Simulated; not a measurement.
# 1T-FeBrI bilayer (like faces together) in a perpendicular field

Aim: how the 1T-FeBrI bilayer (like faces together) screens a field along its normal, and what the field does to its bands. A positive field points along +c.

Calculated with an electronic-structure code; plane-wave DFT, PBE-D3(BJ), built-in PAW.

This is a report of a sequence of runs, with most program output left out.

**1. Set-up**

The cell holds 6 atoms: 2 I, 2 Fe and 2 Br. Its edges and angles: a = 3.576 Å, b = 3.576 Å, c = 49.594 Å, α = 90.0°, β = 90.0°, γ = 120.0°. Regions: layer 1: 1T-FeBrI, 3 atoms (1 I, 1 Fe and 1 Br); layer 2: 1T-FeBrI, 3 atoms (1 I, 1 Fe and 1 Br). Vacuum lies along c.

Structure file:

```cif
data_structure
_symmetry_space_group_name_H-M 'P 1'
_symmetry_Int_Tables_number 1
_cell_length_a 3.5759
_cell_length_b 3.5759
_cell_length_c 49.5936
_cell_angle_alpha 90.000
_cell_angle_beta 90.000
_cell_angle_gamma 120.000
_cell_volume 549.20
loop_
_atom_site_label
_atom_site_type_symbol
_atom_site_fract_x
_atom_site_fract_y
_atom_site_fract_z
_atom_site_occupancy
I1 I 0.66667 0.33333 0.40630 1
Fe2 Fe 0.00000 0.00000 0.44025 1
Br3 Br 0.33333 0.66667 0.46774 1
I4 I 0.00000 0.00000 0.59370 1
Fe5 Fe 0.33333 0.66667 0.55975 1
Br6 Br 0.66667 0.33333 0.53226 1
```

**2. Relaxing the slab**

The starting cell is a guess, so the in-plane lattice and the atoms are relaxed first, with the slab cut off from its images along the normal.

Input file input.yaml:

```yaml
crystal:
  lattice:
    - [3.575914, 0.0, 0.0]
    - [-1.787957, 3.0968323657, 0.0]
    - [0.0, 0.0, 49.5935815373]
  atoms:
    - { symbol: I, position: [0.6666666667, 0.3333333333, 0.4063025774] }
    - { symbol: Fe, position: [0.0, 0.0, 0.4402505192], spin: 4.0 }
    - { symbol: Br, position: [0.3333333333, 0.6666666667, 0.4677377606] }
    - { symbol: I, position: [0.0, 0.0, 0.5936974226] }
    - { symbol: Fe, position: [0.3333333333, 0.6666666667, 0.5597494808], spin: 4.0 }
    - { symbol: Br, position: [0.6666666667, 0.3333333333, 0.5322622394] }
  periodic: [true, true, false]
magnetization:
  spin_polarized: true
kpoints:
  mp_grid: { grid: [12, 12, 1] }
hamiltonian:
  xc: pbe
  dispersion: d3bj
scf:
  occupations: { method: fermi_dirac, width: 0.05 }
  convergence: { dr2_threshold: 1.0e-09 }
relax:
  f_tol: 0.004
  max_steps: 90
  cell: {}
output:
  write_potential: true
  write_density: true
  volumetric_format: npy
```

Started as:

```bash
$ dft run input.yaml --threads 4 --pin off --max-ram 12288MiB --backend cpu --events-out ev --progress --plain --runs-dir out
```

Wall time 5.9 min (4 threads of Intel Xeon Platinum 8488C (Sapphire Rapids), shared host); peak memory 1.8 GiB; 23 min of CPU time.

Step by step:

```
step  energy less that of the first step (eV)  largest force component (eV/Å)  volume (Å³)
   1                                   0.0000                          1.2042       549.20
   2                                  -0.8070                          0.5432       598.67
   3                                  -0.8821                          0.2978       641.25
   4                                  -0.9242                          0.0247       635.14
   5                                  -0.9271                          0.0435       628.80
   6                                  -0.9196                          0.2109       627.87
   7                                  -0.9272                          0.0233       629.15
   8                                  -0.9273                          0.0038       628.72
  9*                                  -0.9343                          0.0042       628.72
  10                                  -0.9344                          0.0025       630.12
 11*                                  -0.9345                          0.0025       630.12
```

Relaxation steps marked * repeat the geometry before them on a plane-wave basis chosen anew for their cell, so energy and pressure can jump there. Relaxation step 6 was tried and not accepted.

Forces are held to the 6 operations that the run works with; a distortion that breaks them can't arise in this run.

```
cell as run  before  after  change
      a (Å)   3.576  3.830  +7.1 %
      b (Å)   3.576  3.830  +7.1 %
```

The atoms that moved most (Å, along periodic axes as changes of fractional coordinates times the final cell, across vacuum about the mean position):

```
atom     dx     dy      dz  length
  I1  0.000  0.000  -0.042   0.042
  I4  0.000  0.000   0.042   0.042
 Fe5  0.000  0.000   0.038   0.038
 Fe2  0.000  0.000  -0.037   0.037
 Br6  0.000  0.000  -0.030   0.030
 Br3  0.000  0.000   0.029   0.029
```

Final coordinates:

```xyz
6
Lattice="3.8303 0.0000 0.0000 -1.9152 3.3171 0.0000 0.0000 0.0000 49.5936" Properties=species:S:1:pos:R:3
I     1.9152    1.1057   20.1084
Fe    0.0000    0.0000   21.7966
Br    0.0000    2.2114   23.2258
I     0.0000    0.0000   29.4851
Fe    0.0000    2.2114   27.7977
Br    1.9152    1.1057   26.3671
```

Numbers from this step:

```yaml
energy_at_zero_smearing: -29556.2682 eV
total_moment: 0 μB
site_moments: 0.1793, 3.422, 0.1422, -0.1790, -3.422, -0.1412 μB
```

Site moment by atom:

```
atom  site moment (μB)
  I1              0.18
 Fe2              3.42
 Br3              0.14
  I4             -0.18
 Fe5             -3.42
 Br6             -0.14
```

The lattice constant a goes from 3.576 to 3.830 Å.

**3. Single point, field 0**

A sawtooth potential applies the field, turning back in the middle of the vacuum. With the dipole correction the typed value is the field outside the slab. The induced dipole is small, so the SCF threshold is tight.

The cell differs from the one that the last finished run ended in (c 49.594 → 27.377 Å).

Input file input.yaml:

```yaml
crystal:
  lattice:
    - [3.8303111519, 0.0, 0.0]
    - [-1.915155576, 3.317146762, 0.0]
    - [0.0, 0.0, 27.3767021719]
  atoms:
    - { symbol: I, position: [0.6666666667, 0.3333333333, 0.3287466819], spin: 0.18 }
    - { symbol: Fe, position: [0.0, 0.0, 0.3904134357], spin: 3.42 }
    - { symbol: Br, position: [0.3333333333, 0.6666666667, 0.442618095], spin: 0.14 }
    - { symbol: I, position: [0.0, 0.0, 0.6712533181], spin: -0.18 }
    - { symbol: Fe, position: [0.3333333333, 0.6666666667, 0.6096185957], spin: -3.42 }
    - { symbol: Br, position: [0.6666666667, 0.3333333333, 0.5573609045], spin: -0.14 }
magnetization:
  spin_polarized: true
kpoints:
  mp_grid: { grid: [18, 18, 1] }
  band_path:
    path: [[0, 0, 0], [0.5, 0, 0], [0.33333333, 0.33333333, 0], [0, 0, 0]]
    npoints: 16
hamiltonian:
  xc: pbe
  dispersion: d3bj
scf:
  occupations: { method: fermi_dirac, width: 0.02585 }
  convergence: { dr2_threshold: 1.0e-10 }
efield:
  axis: 3
  dipole_correction: true
  ramp_position: 0.97
  ramp_width: 0.06
  amplitude: 0
output:
  dos: { projected: true, e_range: [-6, 5] }
  bader: true
  write_potential: true
  write_density: true
  volumetric_format: npy
  elf: true
```

Run time: 66 s. Hardware: 4 threads; peak memory 1.8 GiB.

Numbers from this step:

```
energy at zero smearing   : -29556.2717 eV
site moments              : 0.1799, 3.423, 0.1424, -0.1796, -3.423, -0.1414 μB
work function, upper face : 4.792 eV
dipole along the normal   : 1.62e-4 e·Å
```

Running mean over a fixed 2.7 Å (it still follows the layers) of the planar mean; the ramp of the sawtooth is left out. Electron's electrostatic potential energy less the Fermi level against z:

z (Å), electron's electrostatic potential energy less the Fermi level (eV) and a bar from the least value:
```
      3.5       4.79 ##############################
      4.0       4.79 ##############################
      4.5       4.79 ##############################
      5.0       4.79 ##############################
      5.5       4.78 ##############################
      6.0       4.73 ##############################
      6.5       4.53 #############################
      7.0       3.72 ###########################
      7.5       2.37 #######################
      8.0       1.00 ####################
      8.5      -0.50 ################
      9.0      -2.04 ############
      9.5      -3.73 #######
     10.0      -4.41 #####
     10.5      -5.10 ###
     11.0      -6.13 #
     11.5      -6.19 
     12.0      -4.54 #####
     12.5      -2.49 ##########
     13.0      -0.86 ###############
     13.5       0.51 ##################
     14.0       0.29 ##################
     14.5      -1.27 ##############
     15.0      -2.94 #########
     15.5      -5.04 ####
     16.0      -6.35 
     16.5      -5.91 #
     17.0      -4.85 ####
     17.5      -4.33 #####
     18.0      -3.38 ########
     18.5      -1.63 #############
     19.0      -0.14 #################
     19.5       1.36 #####################
     20.0       2.70 ########################
     20.5       4.00 ############################
     21.0       4.61 ##############################
     21.5       4.75 ##############################
     22.0       4.78 ##############################
     22.5       4.79 ##############################
     23.0       4.79 ##############################
     23.5       4.79 ##############################
     24.0       4.79 ##############################
```

The density of states has structure finer than the step of the table below, so its rows give means over 0.2 eV, whole bins alone (the curve runs from -6 to 1.99 eV). Peaks (eV: height): total -4.92: 30.3, -4.32: 28.2, -3.02: 20.3, -2.77: 16.4, -1.01: 16.7, 0.20: 28.5, 0.53: 33.0; up -4.92: 19.0, -4.37: 10.1, -4.32: 17.1, -3.08: 10.4, -1.01: 8.55, 0.20: 14.1, 0.53: 18.2; down -4.92: 11.3, -4.32: 11.1, -3.27: 8.20, -3.02: 11.6, -1.01: 8.19, 0.20: 14.4, 0.53: 14.8.

Density of states against energy, zero at the Fermi level; means over each step; values in states/eV a cell:

```
energy (eV)  total     up   down
       -5.8   1.40  0.697  0.707
       -5.6   2.36   1.19   1.17
       -5.4   5.01   2.57   2.44
       -5.2   5.72   2.87   2.85
       -5.0   9.49   4.84   4.65
       -4.8   5.89   3.24   2.65
       -4.6   6.66   3.09   3.57
       -4.4   12.5   6.44   6.05
       -4.2   8.25   4.35   3.90
       -4.0   4.49   2.18   2.31
       -3.8   3.92   1.98   1.93
       -3.6   6.95   3.57   3.38
       -3.4   10.5   5.03   5.45
       -3.2   12.2   6.09   6.12
       -3.0   13.5   6.99   6.54
       -2.8   9.21   4.60   4.62
       -2.6   10.1   5.01   5.08
       -2.4   10.2   5.10   5.05
       -2.2   5.42   2.69   2.73
       -2.0   3.52   1.79   1.73
       -1.8   2.86   1.45   1.41
       -1.6   1.17  0.586  0.580
       -1.4   4.71   2.41   2.29
       -1.2   3.97   1.96   2.00
       -1.0   6.08   2.97   3.12
       -0.8   3.37   1.68   1.69
       -0.6   1.83  0.917  0.909
       -0.4   2.44   1.22   1.22
       -0.2   6.26   3.14   3.12
        0.0   4.75   2.39   2.37
        0.2   7.40   3.67   3.73
        0.4   5.37   2.71   2.67
        0.6   5.72   3.09   2.63
        0.8      0      0      0
        1.0   2.66   1.35   1.31
        1.2   6.08   3.01   3.07
        1.4   9.80   4.91   4.89
        1.6  0.465  0.251  0.215
        1.8      0      0      0
```

Projected DOS per atom over height of the atomic layer and energy from the Fermi level. Layers: I Fe Br Br Fe I from below.

Ten even steps from '0' (0.00 states/eV) to '9' (3.19 states/eV), each cell a mean:
```
000000
160061
050050
000000
090090
090090
040040
210012
321123
211112
101101
322223
663366
493394
376673
233332
222222
274573
324423
225523
112211
000000
```
Columns: height of the atomic layer (Å) from 9 to 18.4 (not evenly spaced); rows upwards: energy from the Fermi level (eV) from -5.96 to 1.96.

Projected DOS per atom, spin up over height of the atomic layer and energy from the Fermi level. Layers: I Fe Br Br Fe I from below.

Values in states/eV, 22 rows by 6 columns, each cell a mean:
```
0.00 0.00 0.00 0.00 0.00 0.00
0.00 0.00 0.00 0.31 2.22 0.48
0.00 0.00 0.00 0.24 1.84 0.27
0.00 0.00 0.00 0.01 0.30 0.01
0.00 0.00 0.00 0.06 3.01 0.09
0.00 0.00 0.00 0.09 2.91 0.13
0.23 0.06 0.04 0.03 1.42 0.03
0.79 0.35 0.25 0.00 0.00 0.00
0.98 0.78 0.58 0.02 0.02 0.04
0.48 0.51 0.38 0.06 0.07 0.21
0.17 0.15 0.38 0.11 0.11 0.38
0.38 0.57 0.53 0.26 0.19 0.84
0.60 1.61 0.68 0.53 0.31 1.46
0.53 2.88 0.42 0.59 0.31 0.90
0.58 1.96 0.42 1.76 0.38 0.63
0.50 0.84 0.31 0.95 0.15 0.47
0.47 0.84 0.33 0.50 0.08 0.21
0.55 2.18 1.13 0.49 0.07 0.39
0.41 0.51 0.60 0.96 0.22 0.81
0.61 0.46 0.97 0.62 0.24 0.34
0.40 0.40 0.65 0.30 0.13 0.18
0.16 0.15 0.20 0.01 0.00 0.00
```
Columns: height of the atomic layer (Å) from 9 to 18.4 (not evenly spaced); rows upwards: energy from the Fermi level (eV) from -5.96 to 1.96.

Projected DOS per atom, spin down over height of the atomic layer and energy from the Fermi level. Layers: I Fe Br Br Fe I from below.

Values in states/eV, 22 rows by 6 columns, each cell a mean:
```
0.00 0.00 0.00 0.00 0.00 0.00
0.48 2.22 0.31 0.00 0.00 0.00
0.27 1.83 0.24 0.00 0.00 0.00
0.01 0.31 0.01 0.00 0.00 0.00
0.09 3.01 0.06 0.00 0.00 0.00
0.13 2.90 0.09 0.00 0.00 0.00
0.03 1.42 0.03 0.03 0.06 0.22
0.00 0.00 0.00 0.25 0.35 0.79
0.04 0.02 0.02 0.58 0.78 0.98
0.21 0.07 0.05 0.37 0.51 0.48
0.37 0.11 0.11 0.37 0.15 0.16
0.85 0.19 0.25 0.52 0.57 0.37
1.48 0.32 0.54 0.70 1.67 0.61
0.87 0.32 0.60 0.41 2.83 0.52
0.65 0.38 1.79 0.47 1.97 0.63
0.45 0.15 0.91 0.28 0.82 0.45
0.22 0.08 0.50 0.31 0.82 0.47
0.37 0.07 0.45 1.17 2.24 0.58
0.80 0.22 0.96 0.52 0.44 0.33
0.34 0.25 0.67 1.03 0.49 0.69
0.19 0.13 0.29 0.63 0.40 0.38
0.00 0.00 0.01 0.20 0.15 0.16
```
Columns: height of the atomic layer (Å) from 9 to 18.4 (not evenly spaced); rows upwards: energy from the Fermi level (eV) from -5.96 to 1.96.

Deep bands are left out, so band numbers here count from the lowest band kept and differ from the log's. Electronic bands along the path, in eV, zero at the Fermi level; # counts the bands kept:

```
  point  up #16  up #18  up #19  up #20  down #16  down #18  down #19  down #20
      Γ   -0.32   -0.30   -0.30    0.29     -0.32     -0.30     -0.30      0.29
halfway   -1.42   -0.29    0.11    0.53     -1.41     -0.30      0.11      0.53
      M   -1.03   -0.39    0.21    0.50     -1.02     -0.39      0.21      0.50
halfway   -1.27   -0.08    0.21    0.44     -1.27     -0.08      0.21      0.44
      K   -1.53    0.13    0.21    0.36     -1.53      0.13      0.21      0.36
halfway   -1.29   -0.09    0.07    0.54     -1.29     -0.09      0.07      0.54
      Γ   -0.32   -0.30   -0.30    0.29     -0.32     -0.30     -0.30      0.29
```

Spin density in the ca plane at fractional y = 0.000, with atoms of Fe and I within 0.2 Å of it.

Ten even steps from '0' (-0.1 e/Å³) to '9' (6.8 e/Å³), each cell a mean:
```
00000000000000000003620000000000000000000000
00000000000000000000100000000000000000000000
00000000000000000000000000000000000000000000
00000000000000000000000000000000000000000000
00000000000000000000000000000000000000000000
00000000000000000000000000000000000000000000
00000000000000000000000000000000000000000000
00000000000000000000000000000000000000000000
00000000000000000001210000000000000000000000
00000000000000000016940000000000000000000000
```
Columns run along c (16.0 Å, from fractional 0.12 to 0.71 of the cell), rows up along a (3.8 Å). Atoms in or near the plane, at fractional coordinates: Fe at (0.39, 0.00), I at (0.67, 0.00).

Electrostatic potential energy in the ca plane at fractional y = 0.000, with atoms of Fe and I within 0.2 Å of it. With pseudopotentials it is smooth inside the atoms' cores, unlike the true potential.

Values in eV, 6 rows by 16 columns, each cell a mean:
```
  6   6   6   6   6   6   5   2 -19 -19   3   6   6   5   4  -5
  6   6   6   6   6   6   4   1  -3  -3   3   5   5   3   3   1
  6   6   6   6   6   5   1  -4   2   3   0   5   5   0  -1   0
  6   6   6   6   6   5   2  -3   2   2   1   5   5   1   0   1
  6   6   6   6   6   6   4   2  -8  -8   3   5   5   4   3  -1
  6   6   6   6   6   6   5   2 -21 -21   2   6   6   5   5  -6
```
Columns run along c (16.0 Å, from fractional 0.07 to 0.65 of the cell; values clipped at the 3rd and 97th percentile), rows up along a (3.8 Å). Atoms in or near the plane, at fractional coordinates: Fe at (0.39, 0.00).

Valence density in the ca plane at fractional y = 0.000, with atoms of Fe and I within 0.2 Å of it. It is the smooth field of the valence electrons, not physical close to the nuclei.

Values in e/Å³, 6 rows by 16 columns, each cell a mean:
```
 1  9  0  0  0  0  0  0  3  5  0  0  0  0  0  0
 0  0  0  0  0  0  0  0  0  0  0  0  0  0  0  0
 0  0  0  0  0  0  0  0  0  0  0  0  0  0  0  0
 0  0  0  0  0  0  0  0  0  0  0  0  0  0  0  0
 0  1  0  0  0  0  0  0  1  1  0  0  0  0  0  0
 1 15  0  0  0  0  0  0  5  8  0  0  0  0  0  0
```
Columns run along c (16.0 Å, from fractional 0.35 to 0.93 of the cell), rows up along a (3.8 Å). Atoms in or near the plane, at fractional coordinates: Fe at (0.39, 0.00), I at (0.67, 0.00).

The work function of the upper face is 4.79 eV.

**4. Single point, field 0.03 V/Å**

input.yaml: that of step 3 with these lines changed.

```diff
@@ -30,6 +30,4 @@
   ramp_width: 0.06
-  amplitude: 0
+  amplitude: 0.03
 output:
-  dos: { projected: true, e_range: [-6, 5] }
-  bader: true
   write_potential: true
@@ -37,2 +35 @@
   volumetric_format: npy
-  elf: true
```

The job ended after 54 s (4 threads; peak memory 1.8 GiB; 3.5 min of CPU time).

The dipole is 0.0245 e·Å.

**5. Single point, field -0.03 V/Å**

input.yaml: that of step 4 with these lines changed.

```diff
@@ -30,3 +30,3 @@
   ramp_width: 0.06
-  amplitude: 0.03
+  amplitude: -0.03
 output:
```

The job ended after 56 s (4 threads; peak memory 1.8 GiB; 3.6 min of CPU time).

The dipole is -0.0242 e·Å.

**6. Single point, field 0.15 V/Å**

input.yaml: that of step 5 with these lines changed.

```diff
@@ -28,5 +28,5 @@
   dipole_correction: true
-  ramp_position: 0.97
-  ramp_width: 0.06
-  amplitude: -0.03
+  ramp_position: 0.9668
+  ramp_width: 0.0665
+  amplitude: 0.15
 output:
```

The job ended after 57 s (4 threads; peak memory 1.8 GiB).

The dipole is 0.122 e·Å.

**7. Single point, field 0.25 V/Å**

input.yaml: that of step 6 with these lines changed.

```diff
@@ -30,3 +30,3 @@
   ramp_width: 0.0665
-  amplitude: 0.15
+  amplitude: 0.25
 output:
```

The job ended after 56 s (4 threads; peak memory 1.8 GiB; 3.7 min of CPU time).

The dipole is 0.203 e·Å.

**8. Single point, field -0.25 V/Å**

input.yaml: that of step 7 with these lines changed.

```diff
@@ -30,4 +30,6 @@
   ramp_width: 0.0665
-  amplitude: 0.25
+  amplitude: -0.25
 output:
+  dos: { projected: true, e_range: [-6, 5] }
+  bader: true
   write_potential: true
@@ -35 +37,2 @@
   volumetric_format: npy
+  elf: true
```

Elapsed: 67 s, on 4 threads; peak memory 1.8 GiB.

The dipole is -0.203 e·Å.

[end of part 1 of 2]

[Logs are printed without paths, hosts, clocks, repeated set-up lines and the standing remarks that a program may print on its own settings, such as how far it seeks lower states.]

[Hosts, paths, dates, database ids (printed as entryN), source tags and the programs' standing remarks are cut or masked in the printed files.]

[Maps of the electrostatic potential energy from the program leave out the sawtooth potential of an applied field or a dipole correction, so their vacuum need not be flat; planar profiles and work functions include it.]
